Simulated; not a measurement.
# Electroresistance of Zr/AlN/NbC, part 3 of 6

Aim: does the conductance of Zr/AlN/NbC change when the barrier's polarity is reversed? The lower electrode is Zr hcp(0001), the upper one NbC rock salt(111); the barrier is AlN wurtzite(0001) (whole bilayers). In the first transport cell, after relaxation, the nearest pair of electrode and barrier is Zr–N at 2.50 Å, at a slant, at the lower face and C–N at 2.42 Å, along the normal, at the upper one. All share a net of side 3.13 Å, which strains the lower electrode by -3.1 %, the upper one by -1.6 % and the barrier by +0.0 %, against typed lattice constants near PBE's. The first steps treat the bulk electrodes alone.

PBE DFT, plane waves, PAW files (the session's first sound run).

So far. Step 4 (Relaxation, box 38.8 Å, polarity N face on the lower …): The largest force component on a free atom ends at 0.018 eV/Å. At one or more of this run's solves the program warned of density in the dipole ramp over its bound, where dipole, forces and levels can be off.

### Step 5. Transmission over a wide range of energy, polarity N face on the lower electrode, gap between the electrodes 11.77 Å

This step: PBE DFT, plane waves, PAW files; ballistic transmission by layer matching between semi-infinite leads.

System of this step: Zr/AlN/NbC. The cell holds 34 atoms: 11 Zr, 4 N, 4 Al, 8 C and 7 Nb. Its edges and angles: a = 3.130 Å, b = 3.130 Å, c = 70.579 Å, α = 90.0°, β = 90.0°, γ = 120.0°. Regions: left electrode, 11 atoms (11 Zr); barrier, 8 atoms (4 N and 4 Al); right electrode, 15 atoms (8 C and 7 Nb). Vacuum lies along c.

The relaxed core is set between ideal electrode layers (this cell holds 8 atomic planes between the electrodes; where that differs from the relaxed slab, whole periods were copied in or cut out without a new relaxation), which the solver continues as semi-infinite leads. A wide energy window on a coarse mesh (12×12) shows where the Fermi level lies against the barrier's bands; the projected density of states shows how far the metals' states reach in.

The input, input.yaml:

```yaml
crystal:
  lattice:
    - [3.13, 0.0, 0.0]
    - [-1.565, 2.7106595138, 0.0]
    - [0.0, 0.0, 70.5792563928]
  atoms:
    - { symbol: Zr, position: [0.0, 0.0, 0.0991792824] }
    - { symbol: Zr, position: [0.33333333, 0.66666667, 0.1369413823] }
    - { symbol: Zr, position: [0.0, 0.0, 0.1747034823] }
    - { symbol: Zr, position: [0.33333333, 0.66666667, 0.2124655823] }
    - { symbol: Zr, position: [0.0, 0.0, 0.2502276822] }
    - { symbol: Zr, position: [0.33333333, 0.66666667, 0.2879897822] }
    - { symbol: Zr, position: [0.0, 0.0, 0.3257518821] }
    - { symbol: Zr, position: [0.33333333, 0.66666667, 0.3635139821] }
    - { symbol: Zr, position: [0.0, 0.0, 0.4012760821] }
    - { symbol: Zr, position: [0.33333333, 0.66666667, 0.439038182] }
    - { symbol: Zr, position: [0.0, 0.0, 0.4773846849] }
    - { symbol: "N", position: [0.33333333, 0.66666667, 0.501809909] }
    - { symbol: Al, position: [0.66666667, 0.33333333, 0.5117106404] }
    - { symbol: "N", position: [0.66666667, 0.33333333, 0.5381703427] }
    - { symbol: Al, position: [0.33333333, 0.66666667, 0.5474681524] }
    - { symbol: "N", position: [0.33333333, 0.66666667, 0.5740033133] }
    - { symbol: Al, position: [0.66666667, 0.33333333, 0.5833376526] }
    - { symbol: "N", position: [0.66666667, 0.33333333, 0.6098973864] }
    - { symbol: Al, position: [0.33333333, 0.66666667, 0.6209816876] }
    - { symbol: C, position: [0.66666667, 0.33333333, 0.6441324045] }
    - { symbol: Nb, position: [0.0, 0.0, 0.6601067802] }
    - { symbol: C, position: [0.33333333, 0.66666667, 0.6786232369] }
    - { symbol: Nb, position: [0.66666667, 0.33333333, 0.6971396937] }
    - { symbol: C, position: [0.0, 0.0, 0.7156561504] }
    - { symbol: Nb, position: [0.33333333, 0.66666667, 0.7341726071] }
    - { symbol: C, position: [0.66666667, 0.33333333, 0.7526890638] }
    - { symbol: Nb, position: [0.0, 0.0, 0.7712055206] }
    - { symbol: C, position: [0.33333333, 0.66666667, 0.7897219773] }
    - { symbol: Nb, position: [0.66666667, 0.33333333, 0.808238434] }
    - { symbol: C, position: [0.0, 0.0, 0.8267548907] }
    - { symbol: Nb, position: [0.33333333, 0.66666667, 0.8452713474] }
    - { symbol: C, position: [0.66666667, 0.33333333, 0.8637878042] }
    - { symbol: Nb, position: [0.0, 0.0, 0.8823042609] }
    - { symbol: C, position: [0.33333333, 0.66666667, 0.9008207176] }
kpoints:
  mp_grid: { grid: [12, 12, 1] }
scf:
  occupations: { method: fermi_dirac, width: 0.1 }
  max_iter: 150
hamiltonian:
  xc: pbe
output:
  transmission:
    kmesh: [12, 12]
    e_range: [-2, 3]
    de: 0.1
    leads: [[4, 6], [26, 28]]
  dos: { projected: true, e_range: [-6, 5], de: 0.05 }
  write_potential: true
  write_density: true
  volumetric_format: npy
  elf: true
```

Started as:

```
$ dft run input.yaml --threads 4 --pin off --max-ram 12288MiB --backend cpu --events-out ev --progress --plain --runs-dir out
```

Numbers of over 12 decimals in the logs are rounded to 6 here.

Output:

```text
[...]
Crystal: 34 atoms, lattice volume = 598.820 Å³
Basis set: ecut = 420 eV, 11611 PW (Γ)
Bands: 178, of which v1, the nominal top of the filled ones, is band 144 counted from 1 (143 counted from 0)
Symmetry: 6 space group operations
[...]
k-points: 19 of 144 (time reversal used)
[...]
SCF iter   1: F=—  HF=-83595.991919 eV  |F-HF|=—  |Δ(HF+E_count)|=         —  Δρ=2.35e-2  dr2=1.40e3  ethr=1.77e-3  ⟨swp⟩=8.7  Hψ=15987  notcnv=0
[...]
SCF iter  12: F=-83593.507491 eV  HF=-83593.507491 eV  |F-HF|=2.30e-8  |Δ(HF+E_count)|=   2.46e-9  Δρ=1.30e-6  dr2=3.38e-8  ethr=3.48e-11  ⟨swp⟩=11.1  Hψ=8943  notcnv=0
SCF 1 converged in 12 iterations: F = -83593.507491 eV  dr2 = 3.38e-8
[...]
transmission: 139 of 1387 steps passed
transmission: 278 of 1387 steps passed
[...]
transmission: 1387 of 1387 steps passed
WARN: The output density's exchange-correlation potential varies sharply where the density is thin. Do not read a vacuum level from v_tot or v_xc, or from such a field of the output density. On a cell that repeats whose density bears no net charge and no dipole along the vacuum's axis use v_es (v_loc + v_h of the components); under efield.dipole_correction with no amplitude use v_es + v_field, which holds any externa [...]
SCF converged after 12 iterations
Free energy (F): -83593.507491 eV
[...]
Internal energy: -83592.837008 eV  (E = F + TS)
E sigma→0 (E₀):  -83593.172250 eV
Entropy (-TS):   -0.670483 eV (-19.720 meV/atom)
Fermi energy:    11.388672 eV
[...]
--- Band table (eV; the first three rows and the last of 19) ---
  k-point 0: bands = [... 140 lower, 11.5260, 11.5891, 11.6547, 11.6767, 11.6767, 11.7673, 11.8664, 11.9337, ... 30 higher]
  k-point 1: bands = [... 140 lower, 11.6016, 11.6214, 11.6544, 11.7318, 11.7582, 11.8301, 11.8381, 11.9696, ... 30 higher]
  k-point 2: bands = [... 140 lower, 11.2738, 11.3421, 11.3838, 11.4467, 11.5021, 11.5544, 11.6563, 11.6907, ... 30 higher]
  k-point 18: bands = [... 140 lower, 10.9264, 11.4322, 11.4639, 11.4747, 11.4849, 11.5055, 11.5259, 11.5460, ... 30 higher]
--- Transmission ---
  basis      : 73 plane waves across, 73 finite elements along
  points     : 19, standing for a mesh of 12 x 12
  energies   : 51 from -2.000000 to 3.000000 eV about the Fermi level, 0.100000 eV apart; the leads are filled to 0.000000 eV, and channels, transmission and decay are at 0.000000 eV
  crystal 0  : Zr2, at the sites [4, 6], period 5.3304 Å, over 26.65 Å; its Hamiltonian steps by up to 60.7 meV: too much for a lead, lay more layers or, if its atoms are ordered, name the step of that order
    offset         : up to 0.0000 Å between an atom of the period and one for which it stands
    channels       : 6.597222e-1 a spin
    conductance    : none, the energies end too early or step too widely for 300 K: set another output.transmission.e_range or a lower de, or, where they end at an eighth of basis.ecutwfc, a higher one
    slowest decay  : 0.0238 /Å at (0.4167, 0.0833)
  crystal 1  : Nb1C1, at the sites [26, 28], period 2.6138 Å, over 18.30 Å; its Hamiltonian steps by up to 13.6 meV
[...]
channels       : 1.250000e0 a spin
[...]
slowest decay  : 0.3522 /Å at (0.3333, 0.3333)
  junction   : crystal 0 to crystal 1, 19.69 to 54.31 Å
    transmission   : 3.152283e-4 a spin
[...]
```

Run time: 3.9 min. Hardware: 4 threads of Arm Neoverse V1, shared host; peak memory 3.7 GiB; 14 min of CPU time.

Reading the cycles: dr2 is the Hartree energy of the density residual (eV), the measure of convergence; HF is the Harris–Foulkes estimate of the energy, which meets the free energy F at convergence.

This run has no spin polarisation although its electron count is odd.

Numbers from this step:

| Property | Result |
| --- | --- |
| free energy | -83593.5075 eV |
| Fermi energy | 11.39 eV |
| level to which the leads are filled | 0 eV from the Fermi level |
| transmission at the Fermi level (a spin, zone mean) | 3.15e-4 |
| channels of the lower lead | 0.6597 |
| channels of the upper lead | 1.25 |
| potential step in the lower lead | 60.7 meV |
| potential step in the upper lead | 13.6 meV |

One spin. Table of transmission, zone mean by energy, zero at the Fermi level:

energy (eV), transmission, zone mean and a bar:
```
    -2.00     0.0012 ##
    -1.90     0.0000 
    -1.70     0.0000 
    -1.60     0.0000 
    -1.50     0.0000 
    -1.30     0.0001 
    -1.20     0.0002 
    -1.10     0.0002 
    -0.90     0.0007 #
    -0.80     0.0009 #
    -0.60     0.0011 ##
    -0.50     0.0011 ##
    -0.40     0.0009 #
    -0.20     0.0008 #
    -0.10     0.0006 #
     0.00     0.0003 
     0.20     0.0003 
     0.30     0.0003 
     0.40     0.0004 #
     0.60     0.0006 #
     0.70     0.0008 #
     0.80     0.0010 #
     1.00     0.0024 ###
     1.10     0.0014 ##
     1.20     0.0011 ##
     1.40     0.0014 ##
     1.50     0.0008 #
     1.60     0.0012 ##
     1.80     0.0012 ##
     1.90     0.0021 ###
     2.10     0.0195 ############################
     2.20     0.0184 ##########################
     2.30     0.0142 ####################
     2.50     0.0210 ##############################
     2.60     0.0096 ##############
     2.70     0.0062 #########
     2.90     0.0037 #####
     3.00     0.0098 ##############
```

One spin. Open channels, zone mean against energy, zero at the Fermi level:

| energy (eV) | lower lead | upper lead |
| --- | --- | --- |
| -2.00 | 0.868 | 0.417 |
| -1.80 | 0.743 | 0.333 |
| -1.50 | 0.618 | 0.451 |
| -1.30 | 0.812 | 0.514 |
| -1.00 | 1.24 | 0.812 |
| -0.80 | 1.35 | 0.938 |
| -0.60 | 1.27 | 0.965 |
| -0.30 | 0.729 | 0.972 |
| -0.10 | 0.618 | 1.25 |
| 0.00 | 0.660 | 1.25 |
| 0.10 | 0.896 | 1.33 |
| 0.40 | 1.26 | 1.39 |
| 0.60 | 1.15 | 1.39 |
| 0.90 | 1.06 | 1.72 |
| 1.10 | 0.847 | 1.72 |
| 1.30 | 1.08 | 1.81 |
| 1.60 | 1.37 | 1.76 |
| 1.80 | 1.12 | 1.93 |
| 2.00 | 1.08 | 2.24 |
| 2.30 | 1.12 | 1.96 |
| 2.50 | 1.24 | 1.48 |
| 2.80 | 1.34 | 1.40 |
| 3.00 | 1.09 | 1.15 |

Transmission over k1 and k2. At 0.0000 eV from the Fermi level.

Ten even steps from '_' (0.00 × 1e-3) to '@' (5.09 × 1e-3):
```
________________________
________________________
________________________
________..__..__________
__________++++__________
%%______..++@@++..______
____________++++________
____________..__..______
________________________
________________________
________________________
%%__________%%__________
```
Columns: k1 (b1) from -0.5 to 0.417; rows upwards: k2 (b2) from -0.5 to 0.417.

Open channels of the lower lead over k1 and k2. At 0.0000 eV from the Fermi level.

Values, 12 rows by 12 columns:
```
0.00 0.00 0.00 0.00 0.00 0.00 0.00 0.00 2.00 2.00 2.00 2.00
0.00 0.00 0.00 0.00 2.00 0.00 0.00 0.00 0.00 2.00 0.00 2.00
2.00 0.00 0.00 0.00 0.00 0.00 0.00 0.00 0.00 2.00 2.00 2.00
0.00 0.00 2.00 0.00 2.00 1.00 2.00 0.00 2.00 0.00 0.00 2.00
0.00 0.00 0.00 0.00 1.00 2.00 2.00 1.00 0.00 0.00 0.00 0.00
1.00 0.00 0.00 0.00 2.00 2.00 2.00 2.00 2.00 0.00 0.00 0.00
0.00 0.00 0.00 0.00 0.00 1.00 2.00 2.00 1.00 0.00 0.00 0.00
0.00 2.00 0.00 0.00 2.00 0.00 2.00 1.00 2.00 0.00 2.00 0.00
2.00 2.00 2.00 2.00 0.00 0.00 0.00 0.00 0.00 0.00 0.00 0.00
0.00 2.00 0.00 2.00 0.00 0.00 0.00 0.00 2.00 0.00 0.00 0.00
0.00 2.00 2.00 2.00 2.00 0.00 0.00 0.00 0.00 0.00 0.00 0.00
1.00 0.00 0.00 2.00 0.00 0.00 1.00 0.00 0.00 2.00 0.00 0.00
```
Columns: k1 (b1) from -0.5 to 0.417; rows upwards: k2 (b2) from -0.5 to 0.417.

Open channels of the upper lead over k1 and k2. At 0.0000 eV from the Fermi level.

Values, 12 rows by 12 columns:
```
1.00 1.00 1.00 2.00 2.00 1.00 1.00 1.00 1.00 1.00 1.00 1.00
1.00 1.00 1.00 1.00 1.00 1.00 1.00 1.00 1.00 1.00 0.00 1.00
2.00 2.00 1.00 1.00 1.00 1.00 1.00 1.00 2.00 2.00 1.00 1.00
1.00 2.00 1.00 1.00 2.00 2.00 2.00 1.00 1.00 2.00 1.00 1.00
1.00 1.00 1.00 1.00 2.00 2.00 2.00 2.00 1.00 1.00 1.00 1.00
1.00 1.00 1.00 1.00 2.00 2.00 3.00 2.00 2.00 1.00 1.00 1.00
1.00 1.00 1.00 1.00 1.00 2.00 2.00 2.00 2.00 1.00 1.00 1.00
1.00 1.00 1.00 2.00 1.00 1.00 2.00 2.00 2.00 1.00 1.00 2.00
2.00 1.00 1.00 2.00 2.00 1.00 1.00 1.00 1.00 1.00 1.00 2.00
1.00 1.00 0.00 1.00 1.00 1.00 1.00 1.00 1.00 1.00 1.00 1.00
1.00 1.00 1.00 1.00 1.00 1.00 1.00 1.00 2.00 2.00 1.00 1.00
1.00 1.00 1.00 2.00 1.00 1.00 1.00 1.00 1.00 2.00 1.00 1.00
```
Columns: k1 (b1) from -0.5 to 0.417; rows upwards: k2 (b2) from -0.5 to 0.417.

Projected DOS an atom over height of the atomic layer and energy from the Fermi level. Layers: Zr Zr Zr Zr Zr Zr Zr Zr Zr Zr Zr N Al N Al N Al N Al C Nb C Nb C Nb C Nb C Nb C Nb C Nb C; projections on atoms miss part of the total, and the computed bands can run out at the top of the range; a column is the mean of 3 neighbouring layers, the last of those left over.

Values in states/eV, 22 rows by 12 columns, each cell a mean:
```
1.31 1.20 1.21 0.83 0.04 0.02 0.44 0.55 0.89 0.52 0.64 0.43
1.14 1.30 1.25 0.63 0.02 0.02 0.39 0.46 0.70 0.50 0.52 0.41
1.33 1.44 1.41 0.70 0.02 0.02 0.30 0.34 0.65 0.45 0.41 0.48
1.65 1.55 1.63 0.95 0.03 0.02 0.25 0.35 0.52 0.37 0.37 0.52
1.71 1.71 1.62 0.85 0.01 0.02 0.18 0.29 0.38 0.28 0.32 0.55
1.33 0.87 0.88 0.69 0.01 0.04 0.18 0.38 0.49 0.36 0.50 1.49
1.19 1.05 1.14 0.90 0.02 0.04 0.15 0.23 0.34 0.29 0.43 1.26
1.54 1.46 1.48 0.79 0.01 0.10 0.30 0.27 0.36 0.29 0.37 0.65
1.40 1.34 1.25 0.67 0.01 0.15 0.47 0.36 0.25 0.19 0.34 0.96
0.87 0.99 1.04 0.99 0.02 0.17 0.28 0.25 0.23 0.20 0.41 1.04
1.25 1.20 1.18 1.05 0.04 0.48 0.53 0.15 0.14 0.15 0.20 0.53
1.21 1.27 1.25 0.56 0.02 0.46 0.43 0.17 0.16 0.19 0.23 0.32
1.09 1.10 1.16 0.44 0.05 0.78 0.28 0.20 0.17 0.21 0.38 0.64
0.61 0.84 0.80 0.22 0.11 0.82 0.30 0.29 0.32 0.29 0.52 0.69
0.32 0.41 0.40 0.17 0.45 0.98 0.38 0.36 0.36 0.35 0.39 0.17
0.17 0.18 0.16 0.18 0.56 0.98 0.56 0.56 0.50 0.56 0.98 0.26
0.17 0.16 0.19 0.39 0.72 0.65 0.72 1.23 1.19 1.05 1.38 0.14
0.11 0.15 0.12 0.66 0.62 0.51 0.64 1.83 1.98 1.93 1.16 0.12
0.09 0.09 0.10 0.63 0.45 0.51 0.44 1.03 1.15 1.13 0.87 0.11
0.05 0.06 0.06 0.57 0.37 0.44 0.36 0.56 0.50 0.49 0.44 0.06
0.02 0.05 0.03 0.44 0.33 0.31 0.26 0.44 0.41 0.46 0.40 0.05
0.00 0.00 0.00 0.34 0.32 0.40 0.30 0.42 0.47 0.47 0.32 0.04
```
Columns: height of the atomic layer (Å) from 9.67 to 63.6 (not evenly spaced); rows upwards: energy from the Fermi level (eV) from -6 to 1.95.

ELF in the ca plane at fractional y = 0.667, with atoms of Zr and N and Al and C and Nb within 0.2 Å of it. It is the smooth field of the valence electrons, not physical close to the nuclei.

Ten even steps from '0' (0.02) to '9' (0.85), each cell a mean:
```
88510123311367874247853331232133247752236763
88510122211467874248863331132233247753236863
87412578851246774246752212575222246522323663
42127999972013531134431126888631133247873232
00029964883001000012111268726863121277585111
00029953883001000012111268616863111277486111
31027999972013420134321137888741133258873232
87413688851146774246652222676311146423323553
```
Columns run along c (16.0 Å, from fractional 0.54 to 0.77 of the cell), rows up along a (3.1 Å). Atoms in or near the plane, at fractional coordinates: Al at (0.55, 0.33), N at (0.57, 0.33), Al at (0.62, 0.33), C at (0.68, 0.33), Nb at (0.73, 0.33).

Valence density in the ca plane at fractional y = 0.667, with atoms of Zr and N and Al and C and Nb within 0.2 Å of it. It is the smooth field of the valence electrons, not physical close to the nuclei.

Values in e/Å³, 5 rows by 16 columns, each cell a mean:
```
0.2 0.5 0.5 0.2 0.2 0.2 0.2 0.7 0.2 0.2 0.2 0.4 0.2 0.1 0.2 0.1
0.2 0.3 0.4 0.2 0.6 0.3 0.2 0.5 0.3 0.4 0.2 0.3 0.2 0.2 0.4 0.1
0.5 0.2 0.2 0.4 3.0 1.3 0.2 0.2 1.1 1.7 0.2 0.2 0.1 1.0 1.9 0.2
0.6 0.2 0.2 0.5 3.5 1.6 0.2 0.2 1.5 2.2 0.2 0.1 0.1 1.3 2.5 0.2
0.2 0.3 0.3 0.2 1.2 0.5 0.2 0.3 0.5 0.7 0.2 0.3 0.2 0.4 0.7 0.2
```
Columns run along c (16.0 Å, from fractional 0.38 to 0.60 of the cell), rows up along a (3.1 Å). Atoms in or near the plane, at fractional coordinates: Zr at (0.44, 0.33), N at (0.50, 0.33), Al at (0.55, 0.33), N at (0.57, 0.33).

Electrostatic potential energy in the ca plane at fractional y = 0.667, with atoms of Zr and N and Al and C and Nb within 0.2 Å of it. With pseudopotentials it is smooth inside the atoms' cores, unlike the true potential.

Ten even steps from '0' (-51 eV) to '9' (13 eV), each cell a mean:
```
89999999999888899999999998766899976688999999
89999999999888899999999998766899976678999999
99999889999988999998889999888899987789998778
99987767997689999977778999999876799999985214
99977887861059999878877999999720389999971000
99977887850059999878877999999710289999961000
99987777886589999977778999999865799999984113
99998888999999999998889999888899988889998667
```
Columns run along c (16.0 Å, from fractional 0.52 to 0.75 of the cell; values clipped at the 3rd and 97th percentile), rows up along a (3.1 Å). Atoms in or near the plane, at fractional coordinates: Al at (0.55, 0.33), N at (0.57, 0.33), Al at (0.62, 0.33), C at (0.68, 0.33), Nb at (0.73, 0.33).

At the Fermi level the transmission is 3.2e-4, as a zone mean for one spin on this coarse mesh. At the Fermi level the layers of this cell's barrier hold from 0.0038 to 0.100 states an eV and atom. In the worse lead the potential repeats within 61 meV, which the program flags as too much for a lead, so G carries that doubt.

(Continued in part 4 of 6.)

[Logs are printed without paths, hosts, clocks, repeated set-up lines and the standing remarks that a program may print on its own settings, such as how far it seeks lower states.]

[Hosts, paths, dates, database ids (printed as entryN), source tags and the programs' standing remarks are cut or masked in the printed files.]
